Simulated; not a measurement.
# TiB2 in the AlB2 type: phonon-mediated transition temperature, part 2 of 2

What Tc do the phonons of TiB2 in the AlB2 type give, and how does it depend on μ*? The cell shown first is a relaxed one, from steps not shown here.

DFT PBEsol, scalar-relativistic, plane waves, PAW; PAW set soft_1.

So far, log mean phonon energy ħω_log (meV): step 2 (electron–phonon run: q 3×3×2, k 9×9×8, scattering 12×12×12) 51.7.

### 3. Resistivity: scattering mesh 24×24×16

The next rung changes the scattering mesh, which samples the Fermi surface.

Input file input.yaml:

```yaml
crystal:
  lattice:
    - [3.0167459521, 2.6671e-06, 0.0]
    - [-1.5083752859, 2.6125772977, 0.0]
    - [0.0, 0.0, 3.1863788401]
  atoms:
    - { symbol: Ti, position: [0.0, 0.0, 0.0] }
    - { symbol: B, position: [0.3333333333, 0.6666666667, 0.5] }
    - { symbol: B, position: [0.6666666667, 0.3333333333, 0.5] }
kpoints:
  mp_grid: { grid: [9, 9, 8] }
hamiltonian:
  xc: pbesol
  pseudopotentials: { kind: paw, paw: { folder: soft_1 }, xc_functional: pbe }
scf:
  occupations: { method: methfessel_paxton, width: 0.2 }
output:
  eigenvalues: true
phonons:
  method: dfpt
  qmesh: [3, 3, 2]
  temperatures: { t_max: 1000, t_step: 50 }
  qpath:
    path:
      - [[0.0, 0.0, 0.0], [0.5, 0.0, 0.0], [0.33333333, 0.33333333, 0.0], [0.0, 0.0, 0.0], [0.0, 0.0, 0.5], [0.5, 0.0, 0.5], [0.33333333, 0.33333333, 0.5], [0.0, 0.0, 0.5]]
      - [[0.5, 0.0, 0.5], [0.5, 0.0, 0.0]]
      - [[0.33333333, 0.33333333, 0.5], [0.33333333, 0.33333333, 0.0]]
    npoints: 10
  electrical_resistivity:
    mesh: [24, 24, 16]
    temperatures: [20.0, 50.0, 77.0, 100.0, 150.0, 200.0, 300.0, 400.0, 600.0, 800.0]
  superconductivity: { mesh: [24, 24, 16] }
```

Started as:

```bash
$ dft run input.yaml --threads 4 --pin off --max-ram 12288MiB --backend cpu --events-out ev --progress --plain --runs-dir out
```

Numbers of over 12 decimals in the logs are rounded to 6 here.

The program printed:

```text
[...]
Crystal: 3 atoms, lattice volume = 25.113 Å³
Basis set: ecut = 420 eV, 503 PW (Γ), exchange–correlation on 48×48×48 points (8 copies of the dense FFT grid, shifted against one another)
Bands: 13, of which v1, the nominal top of the filled ones, is band 9 counted from 1 (8 counted from 0)
Symmetry: 24 space group operations
k-points: 60 of 648
[...]
SCF iter   1: F=—  HF=-2783.785078 eV  |F-HF|=—  |Δ(HF+E_count)|=         —  Δρ=1.07e-1  dr2=4.55e0  ethr=3.10e-3  ⟨swp⟩=4.4  Hψ=3692  notcnv=0
[...]
SCF iter  10: F=-2782.625451 eV  HF=-2782.625451 eV  |F-HF|=1.36e-12  |Δ(HF+E_count)|=  5.00e-12  S|Δr|=    0.00e0  Δρ=8.90e-9  dr2=3.26e-14  ethr=1.00e-12  ⟨swp⟩=4.7  Hψ=2723  notcnv=0
SCF 1 converged in 10 iterations: F = -2782.625451 eV  dr2 = 3.26e-14
[...]
SCF iter   2: F=-2782.625451 eV  HF=-2782.625451 eV  |F-HF|=9.09e-13  |Δ(HF+E_count)|=  1.47e-10  S|Δr|=    0.00e0  Δρ=3.44e-8  dr2=1.77e-13  ethr=1.00e-12  ⟨swp⟩=3.1  Hψ=2010  notcnv=0
SCF 2 converged in 2 iterations: F = -2782.625451 eV  dr2 = 1.77e-13
[...]
NSCF: frozen V_eff on 60 k-points
[...]
SCF iter   1: F=—  HF=-2783.785078 eV  |F-HF|=—  |Δ(HF+E_count)|=         —  Δρ=1.07e-1  dr2=4.55e0  ethr=3.10e-3  ⟨swp⟩=4.4  Hψ=3692  notcnv=0
[...]
SCF iter  10: F=-2782.625451 eV  HF=-2782.625451 eV  |F-HF|=1.36e-12  |Δ(HF+E_count)|=  5.00e-12  S|Δr|=    0.00e0  Δρ=8.66e-9  dr2=3.21e-14  ethr=1.00e-12  ⟨swp⟩=2.2  Hψ=1576  notcnv=0
SCF 3 converged in 10 iterations: F = -2782.625451 eV  dr2 = 3.21e-14
[...]
SCF converged after 10 iterations
[...]
Free energy (F): -2782.625451 eV
[...]
Internal energy: -2782.624630 eV  (E = F + TS)
E sigma→0 (E₀):  -2782.625246 eV
Entropy (-TS):   -0.000821 eV (-0.274 meV/atom)
Fermi energy:    15.311715 eV
[...]
--- Band table (eV; the first three rows and the last of 60) ---
  k-point 0: bands = [... 5 lower, 12.6492, 12.6492, 13.1442, 13.1754, 17.3294, 17.3294, 19.1980, 19.1980]
  k-point 1: bands = [... 5 lower, 11.5155, 12.8203, 12.8203, 14.5966, 16.8089, 16.8089, 18.8231, 18.8231]
  k-point 2: bands = [... 5 lower, 9.8129, 13.3223, 13.3223, 15.8199, 15.9491, 15.9491, 17.8622, 17.8622]
  k-point 59: bands = [... 5 lower, 6.7276, 9.6166, 12.1357, 12.1357, 18.0038, 19.8239, 19.8239, 20.0188]
[...]
ASR residual: 7.013e-6 → 0.000e0 eV/Å²; symmetrization residual: 7.229e-8 eV/Å²
  ASR residual per site (eV/Å²): 7.01e-6 7.09e-7 7.09e-7
  Γ frequencies (cm⁻¹): 0.00 0.00 0.00 527.27 527.32 527.32 534.55 894.56 894.56
--- Phonons (arbitrary-q DFPT): 6 irreducible q on the 3×3×2 mesh ---
[...]
interpolated dispersion: 93 rows × 9 modes
[...]
--- Electrical resistivity: potentials and phonons of a 3×3×2 supercell ---
[...]
at the Fermi level of each mesh (of a tensor a third of its trace):
[...]
24×24×16                     0.1920              3.5004    0.1009    0.1080          51.727
        12×12×8                     0.1841              3.5099    0.0936    0.1016          52.181
          6×6×4                     0.1660              4.1912    0.0986    0.1042          54.655
  resistivity on the deck's mesh, µΩ·cm:
[...]
20.00     2.5201e-4              no     2.3055e-4     2.3055e-4     2.9492e-4       9.5501e-4         3.0309e-4
     50.00     1.0573e-2              no     9.1496e-3     9.1496e-3     1.3421e-2       3.2784e-2         1.1480e-2
     77.00     1.0342e-1              no     8.8574e-2     8.8574e-2     1.3310e-1       2.0220e-1         1.0540e-1
    100.00     3.3825e-1              no     2.8865e-1     2.8865e-1     4.3744e-1       5.3067e-1         3.4003e-1
    150.00      1.3826e0              no      1.1686e0      1.1686e0      1.8107e0        1.7476e0          1.3782e0
    200.00      2.9288e0              no      2.4532e0      2.4532e0      3.8800e0        3.4008e0          2.9176e0
    300.00      6.6753e0              no      5.5368e0      5.5368e0      8.9523e0        7.2531e0          6.6571e0
    400.00      1.0600e1              no      8.7692e0      8.7692e0      1.4261e1        1.1266e1          1.0570e1
    600.00      1.7977e1              no      1.4896e1      1.4896e1      2.4140e1        1.9056e1          1.7891e1
    800.00      2.4681e1              no      2.0532e1      2.0532e1      3.2977e1        2.6497e1          2.4500e1
[...]
vibrations of 18 cells: unjudged by the run; compare a larger repeat
[...]
--- Superconductivity: potentials and phonons of a 3×3×2 supercell ---
           mesh         λ    ħω_log (meV)  μ* declared at (meV)
       24×24×16    0.1009          51.727               65.972
        12×12×8    0.0936          52.181               64.460
          6×6×4    0.0986          54.655               63.917
  λ by the species' shares of the modes' patterns: Ti 0.0501, B 0.0509
[...]
0.08      0.000         0.000    none_found    none_found    none_found    none_found     none_found
      0.10          -             -    none_found    none_found    none_found    none_found     none_found
      0.12          -             -    none_found    none_found    none_found    none_found     none_found
      0.13          -             -    none_found    none_found    none_found    none_found     none_found
      0.14          -             -    none_found    none_found    none_found    none_found     none_found
      0.16          -             -    none_found    none_found    none_found    none_found     none_found
      0.20          -             -    none_found    none_found    none_found    none_found     none_found
  none_found: no transition down to 0.1 K
[...]
vibrations of 18 cells: unjudged by the run; compare a larger repeat
[...]
```

Run time: 2.1 min. Hardware: 4 threads of Intel Xeon at 2.60GHz (Ice Lake), shared host; peak memory 1.5 GiB; 7.5 min of CPU time.

Numbers from this step:

| Item | Value |
| --- | --- |
| resistivity at 300 K | 6.675 μΩ cm, mean of the axes |
| coupling constant λ | 0.1009 |
| density of states at the Fermi level | 0.192 states/eV a spin and cell |
| log mean phonon energy ħω_log | 51.73 meV |
| transport coupling constant λ_tr | 0.1067, 0.1067, 0.1106 (xx, yy, zz) |
| Drude plasma energy | 3.723, 3.723, 3.005 eV (xx, yy, zz) |
| resistivity times mean free path | 22.23, 22.23, 32.61 × 10⁻¹⁶ Ω m² (xx, yy, zz) |
| second-moment phonon energy ħω₂ | 65.97 meV |

An empty cell: under 1 mK by a formula, or no transition down to the floor of the Eliashberg search. Transition temperatures:

```tsv
μ*	McMillan Tc (K)	Allen–Dynes Tc (K)
0.08	-	-
0.1	-	-
0.12	-	-
0.13	-	-
0.14	-	-
0.16	-	-
0.2	-	-
```

The run repeats step 2 in energy and in the log mean phonon energy ħω_log.

### 4. Resistivity: q 3×3×3, k 12×12×9, scattering 18×18×12

The next rung changes the q mesh, which sets the reach of the force constants and couplings; the k mesh of the density and its response; the scattering mesh, which samples the Fermi surface; the phonon self-energy between the q points, now taken in.

Edit input.yaml of step 3 so:

```diff
@@ -10,3 +10,3 @@
 kpoints:
-  mp_grid: { grid: [9, 9, 8] }
+  mp_grid: { grid: [12, 12, 9] }
 hamiltonian:
@@ -20,3 +20,3 @@
   method: dfpt
-  qmesh: [3, 3, 2]
+  qmesh: [3, 3, 3]
   temperatures: { t_max: 1000, t_step: 50 }
@@ -29,4 +29,4 @@
   electrical_resistivity:
-    mesh: [24, 24, 16]
+    mesh: [18, 18, 12]
     temperatures: [20.0, 50.0, 77.0, 100.0, 150.0, 200.0, 300.0, 400.0, 600.0, 800.0]
-  superconductivity: { mesh: [24, 24, 16] }
+  superconductivity: { mesh: [18, 18, 12] }
```

The program printed:

```text
[...]
Crystal: 3 atoms, lattice volume = 25.113 Å³
Basis set: ecut = 420 eV, 503 PW (Γ), exchange–correlation on 48×48×48 points (8 copies of the dense FFT grid, shifted against one another)
Bands: 13, of which v1, the nominal top of the filled ones, is band 9 counted from 1 (8 counted from 0)
Symmetry: 24 space group operations
k-points: 95 of 1296
[...]
SCF iter   1: F=—  HF=-2783.794143 eV  |F-HF|=—  |Δ(HF+E_count)|=         —  Δρ=1.08e-1  dr2=4.57e0  ethr=3.10e-3  ⟨swp⟩=4.3  Hψ=5858  notcnv=0
[...]
SCF iter   9: F=-2782.629418 eV  HF=-2782.629418 eV  |F-HF|=3.18e-12  |Δ(HF+E_count)|=  7.37e-11  S|Δr|=    0.00e0  Δρ=9.73e-8  dr2=3.08e-12  ethr=1.00e-12  ⟨swp⟩=3.8  Hψ=5229  notcnv=0
SCF 1 converged in 9 iterations: F = -2782.629418 eV  dr2 = 3.08e-12
[...]
SCF iter   2: F=-2782.629418 eV  HF=-2782.629418 eV  |F-HF|=9.09e-13  |Δ(HF+E_count)|=   2.49e-8  S|Δr|=    0.00e0  Δρ=6.60e-8  dr2=1.23e-12  ethr=1.00e-12  ⟨swp⟩=3.1  Hψ=3238  notcnv=0
SCF 2 converged in 2 iterations: F = -2782.629418 eV  dr2 = 1.23e-12
[...]
SCF iter   1: F=—  HF=-2783.794143 eV  |F-HF|=—  |Δ(HF+E_count)|=         —  Δρ=1.08e-1  dr2=4.57e0  ethr=3.10e-3  ⟨swp⟩=4.3  Hψ=5858  notcnv=0
[...]
SCF iter   9: F=-2782.629418 eV  HF=-2782.629418 eV  |F-HF|=2.73e-12  |Δ(HF+E_count)|=  7.37e-11  S|Δr|=    0.00e0  Δρ=9.79e-8  dr2=3.11e-12  ethr=1.00e-12  ⟨swp⟩=1.4  Hψ=3392  notcnv=0
SCF 3 converged in 9 iterations: F = -2782.629418 eV  dr2 = 3.11e-12
[...]
SCF converged after 9 iterations
[...]
Free energy (F): -2782.629418 eV
[...]
Internal energy: -2782.630474 eV  (E = F + TS)
E sigma→0 (E₀):  -2782.629682 eV
Entropy (-TS):   0.001056 eV (0.352 meV/atom)
Fermi energy:    15.390340 eV
[...]
--- Band table (eV; the first three rows and the last of 95) ---
  k-point 0: bands = [... 5 lower, 12.6483, 12.6483, 13.1448, 13.1750, 17.3277, 17.3277, 19.1952, 19.1952]
  k-point 1: bands = [... 5 lower, 11.7054, 12.7836, 12.7836, 14.4480, 16.8998, 16.8998, 18.8965, 18.8965]
  k-point 2: bands = [... 5 lower, 10.1841, 13.1828, 13.1828, 15.5657, 16.1287, 16.1287, 18.1071, 18.1071]
  k-point 94: bands = [... 5 lower, 6.7371, 9.5556, 12.1606, 12.1606, 17.9876, 19.5804, 19.5804, 20.2391]
[...]
ASR residual: 5.297e-5 → 0.000e0 eV/Å²; symmetrization residual: 9.121e-8 eV/Å²
  ASR residual per site (eV/Å²): 5.30e-5 1.37e-5 1.37e-5
  Γ frequencies (cm⁻¹): 0.00 0.00 0.00 527.17 527.17 530.58 558.66 903.58 903.58
--- Phonons (arbitrary-q DFPT): 6 irreducible q on the 3×3×3 mesh ---
[...]
interpolated dispersion: 93 rows × 9 modes
[...]
--- Electrical resistivity: potentials and phonons of a 3×3×3 supercell ---
[...]
at the Fermi level of each mesh (of a tensor a third of its trace):
[...]
18×18×12                     0.1759              3.3626    0.0884    0.0962          52.161
          9×9×6                     0.1698              3.8069    0.0906    0.0950          53.406
  resistivity on the deck's mesh, µΩ·cm:
[...]
20.00     1.3367e-4              no     1.2210e-4     1.2210e-4     1.5682e-4       5.4749e-4         1.6014e-4
     50.00     9.6689e-3              no     8.3671e-3     8.3671e-3     1.2272e-2       2.6704e-2         1.0170e-2
     77.00     1.0149e-1              no     8.8947e-2     8.8947e-2     1.2658e-1       1.8847e-1         1.0286e-1
    100.00     3.3231e-1              no     2.9477e-1     2.9477e-1     4.0738e-1       5.0843e-1         3.3350e-1
    150.00      1.3485e0              no      1.2016e0      1.2016e0      1.6421e0        1.6903e0          1.3428e0
    200.00      2.8367e0              no      2.5183e0      2.5183e0      3.4736e0        3.2796e0          2.8223e0
    300.00      6.3994e0              no      5.6477e0      5.6477e0      7.9029e0        6.9358e0          6.3722e0
    400.00      1.0110e1              no      8.9033e0      8.9033e0      1.2522e1        1.0713e1          1.0066e1
    600.00      1.7123e1              no      1.5061e1      1.5061e1      2.1246e1        1.8051e1          1.7022e1
    800.00      2.3574e1              no      2.0724e1      2.0724e1      2.9272e1        2.5123e1          2.3390e1
[...]
vibrations of 27 cells: unjudged by the run; compare a larger repeat
[...]
at the force constants' own smearing the fine mesh and the k-points of their solves give squared frequencies that differ by 1.2 % of the larger at the most, at (0.3333, 0.3333, 0.3333)
--- Superconductivity: potentials and phonons of a 3×3×3 supercell ---
           mesh         λ    ħω_log (meV)  μ* declared at (meV)
       18×18×12    0.0884          52.161               65.710
          9×9×6    0.0906          53.406               63.778
  λ by the species' shares of the modes' patterns: Ti 0.0446, B 0.0439
[...]
0.08      0.000         0.000    none_found    none_found    none_found    none_found     none_found
      0.10          -             -    none_found    none_found    none_found    none_found     none_found
      0.12          -             -    none_found    none_found    none_found    none_found     none_found
      0.13          -             -    none_found    none_found    none_found    none_found     none_found
      0.14          -             -    none_found    none_found    none_found    none_found     none_found
      0.16          -             -    none_found    none_found    none_found    none_found     none_found
      0.20          -             -    none_found    none_found    none_found    none_found     none_found
  none_found: no transition down to 0.1 K
[...]
vibrations of 27 cells: unjudged by the run; compare a larger repeat
[...]
```

Elapsed: 4.2 min, on 4 threads; peak memory 2.8 GiB; 16 min of CPU time.

This step gave:

```yaml
zero_point_energy: 0.3119 eV/cell
highest_frequency_solved_or_plainly_interpolated: 922.0 cm⁻¹
debye_temperature_second_moment: 1116 K
resistivity_at_300_k: 6.399 μΩ cm, mean of the axes
coupling_constant_lambda: 0.08841
density_of_states_at_the_fermi_level: 0.1759 states/eV a spin and cell
log_mean_phonon_energy_omega_log: 52.16 meV
transport_coupling_constant_lambda_tr: 0.09606, 0.09606, 0.09663 (xx, yy, zz)
drude_plasma_energy: 3.522, 3.522, 3.019 eV (xx, yy, zz)
resistivity_times_mean_free_path: 25.28, 25.28, 31.12 × 10⁻¹⁶ Ω m² (xx, yy, zz)
second_moment_phonon_energy_omega: 65.71 meV
```

An empty cell: under 1 mK by a formula, or no transition down to the floor of the Eliashberg search. Transition temperatures:

```tsv
μ*	McMillan Tc (K)	Allen–Dynes Tc (K)
0.08	-	-
0.1	-	-
0.12	-	-
0.13	-	-
0.14	-	-
0.16	-	-
0.2	-	-
```

The Eliashberg function α²F has structure finer than the step of the table below, so its rows give means over 2.5 meV, whole bins alone (the curve runs from 0.449 to 114 meV). Peaks (meV: height): α²F 41.74: 0.118, 69.57: 0.104, 112.67: 0.262; α²F tr 39.95: 0.139, 42.64: 0.168, 69.57: 0.133, 111.77: 0.228.

Eliashberg function α²F against phonon energy; means over each step:

```tsv
phonon energy (meV)	α²F	α²F tr
2.5	0	0
5.0	3.5e-5	8.3e-6
7.5	2.3e-4	1.2e-4
10.0	7.4e-4	3.6e-4
12.5	0.00145	6.4e-4
15.0	0.00228	1.0e-3
17.5	0.00319	0.00137
20.0	0.00411	0.00186
22.5	0.00513	0.00256
25.0	0.00646	0.00367
27.5	0.00852	0.00564
30.0	0.0117	0.00906
32.5	0.0159	0.0142
35.0	0.0259	0.0270
37.5	0.0438	0.0549
40.0	0.0949	0.119
42.5	0.0948	0.136
45.0	0.0176	0.0296
47.5	0	0
50.0	0	0
52.5	1.3e-5	6.7e-6
55.0	6.2e-4	4.4e-4
57.5	0.00207	0.00155
60.0	0.00618	0.00433
62.5	0.0163	0.0129
65.0	0.0393	0.0377
67.5	0.0732	0.0813
70.0	0.0927	0.113
72.5	0.0649	0.0720
75.0	0.0352	0.0378
77.5	0.0123	0.0145
80.0	0.00537	0.00769
82.5	0.00563	0.00796
85.0	0.00592	0.00838
87.5	0.00657	0.00915
90.0	0.00683	0.00978
92.5	0.00709	0.0113
95.0	0.00438	0.00733
97.5	0.00357	0.00674
100.0	0.00559	0.00962
102.5	0.00788	0.0124
105.0	0.00774	0.0120
107.5	0.00851	0.0135
110.0	0.0466	0.0606
112.5	0.206	0.143
```

The Eliashberg function α²F has structure finer than the step of the table below, so its rows give means over 2.5 meV, whole bins alone (the curve runs from 0.449 to 114 meV). Peaks (meV: height): α²F 41.74: 0.118, 69.57: 0.104, 112.67: 0.262; Ti 39.95: 0.110, 41.74: 0.114; B 69.57: 0.0968, 112.67: 0.261.

Eliashberg function α²F against phonon energy; means over each step:

```tsv
phonon energy (meV)	α²F	Ti	B
2.5	0	0	0
5.0	3.5e-5	8.3e-6	0
7.5	2.3e-4	1.8e-4	6.7e-5
10.0	7.4e-4	5.2e-4	2.1e-4
12.5	0.00145	9.9e-4	4.3e-4
15.0	0.00228	0.00163	6.3e-4
17.5	0.00319	0.00230	8.9e-4
20.0	0.00411	0.00303	0.00109
22.5	0.00513	0.00386	0.00130
25.0	0.00646	0.00492	0.00152
27.5	0.00852	0.00671	0.00176
30.0	0.0117	0.00951	0.00216
32.5	0.0159	0.0135	0.00245
35.0	0.0259	0.0230	0.00288
37.5	0.0438	0.0411	0.00273
40.0	0.0949	0.0921	0.00276
42.5	0.0948	0.0929	0.00190
45.0	0.0176	0.0175	1.8e-4
47.5	0	0	0
50.0	0	0	0
52.5	1.3e-5	0	1.3e-5
55.0	6.2e-4	2.4e-5	5.6e-4
57.5	0.00207	1.9e-4	0.00189
60.0	0.00618	8.9e-4	0.00531
62.5	0.0163	0.00276	0.0135
65.0	0.0393	0.00616	0.0331
67.5	0.0732	0.00895	0.0642
70.0	0.0927	0.00498	0.0877
72.5	0.0649	8.7e-4	0.0640
75.0	0.0352	2.5e-4	0.0350
77.5	0.0123	1.6e-4	0.0122
80.0	0.00537	1.0e-4	0.00523
82.5	0.00563	1.0e-4	0.00553
85.0	0.00592	1.0e-4	0.00585
87.5	0.00657	1.0e-4	0.00648
90.0	0.00683	4.1e-5	0.00676
92.5	0.00709	0	0.00709
95.0	0.00438	0	0.00438
97.5	0.00357	0	0.00353
100.0	0.00559	0	0.00555
102.5	0.00788	0	0.00782
105.0	0.00774	0	0.00774
107.5	0.00851	0	0.00851
110.0	0.0466	1.3e-4	0.0465
112.5	0.206	3.0e-4	0.206
```

### 5. Summary of results

```json
{
 "meshes": "q 3×3×3, k 12×12×9, scattering 18×18×12",
 "coupling constant λ": "0.0884",
 "log mean phonon energy ħω_log": "52.2 meV"
}
```

What this shows: In the last run (PBEsol, q 3×3×3, k 12×12×9, scattering 18×18×12), with λ = 0.088 and ħω_log = 52.2 meV, Tc at μ* = 0.13 is under 1 mK by the formulas. In that run Allen and Dynes's formula gives no transition above 0.05 K at μ* = 0.10 or more. By the run's own test λ is not converged in the fine mesh: it moves by 2 % between the two finest, and by up to 7 % in the other runs. The run's transport test calls it not converged in the mesh; ρ(300 K) moves by 24 % in the component that moves most. Over the runs, λ takes the values 0.0935, 0.101 and 0.0884, in the order shown. The structure is a hand-built model. The compound is a prototype filled by a generator; whether it can be made, and whether it orders so, was not tested. μ* is a typed number, phonons are harmonic, and spin fluctuations are left out; with λ this near or under μ*(1 + 0.62 λ), the formulas give Tc only to its order of magnitude, or none.

[Logs are printed without paths, hosts, clocks, repeated set-up lines and the standing remarks that a program may print on its own settings, such as how far it seeks lower states.]

[Hosts, paths, dates, database ids (printed as entryN), source tags and the programs' standing remarks are cut or masked in the printed files.]
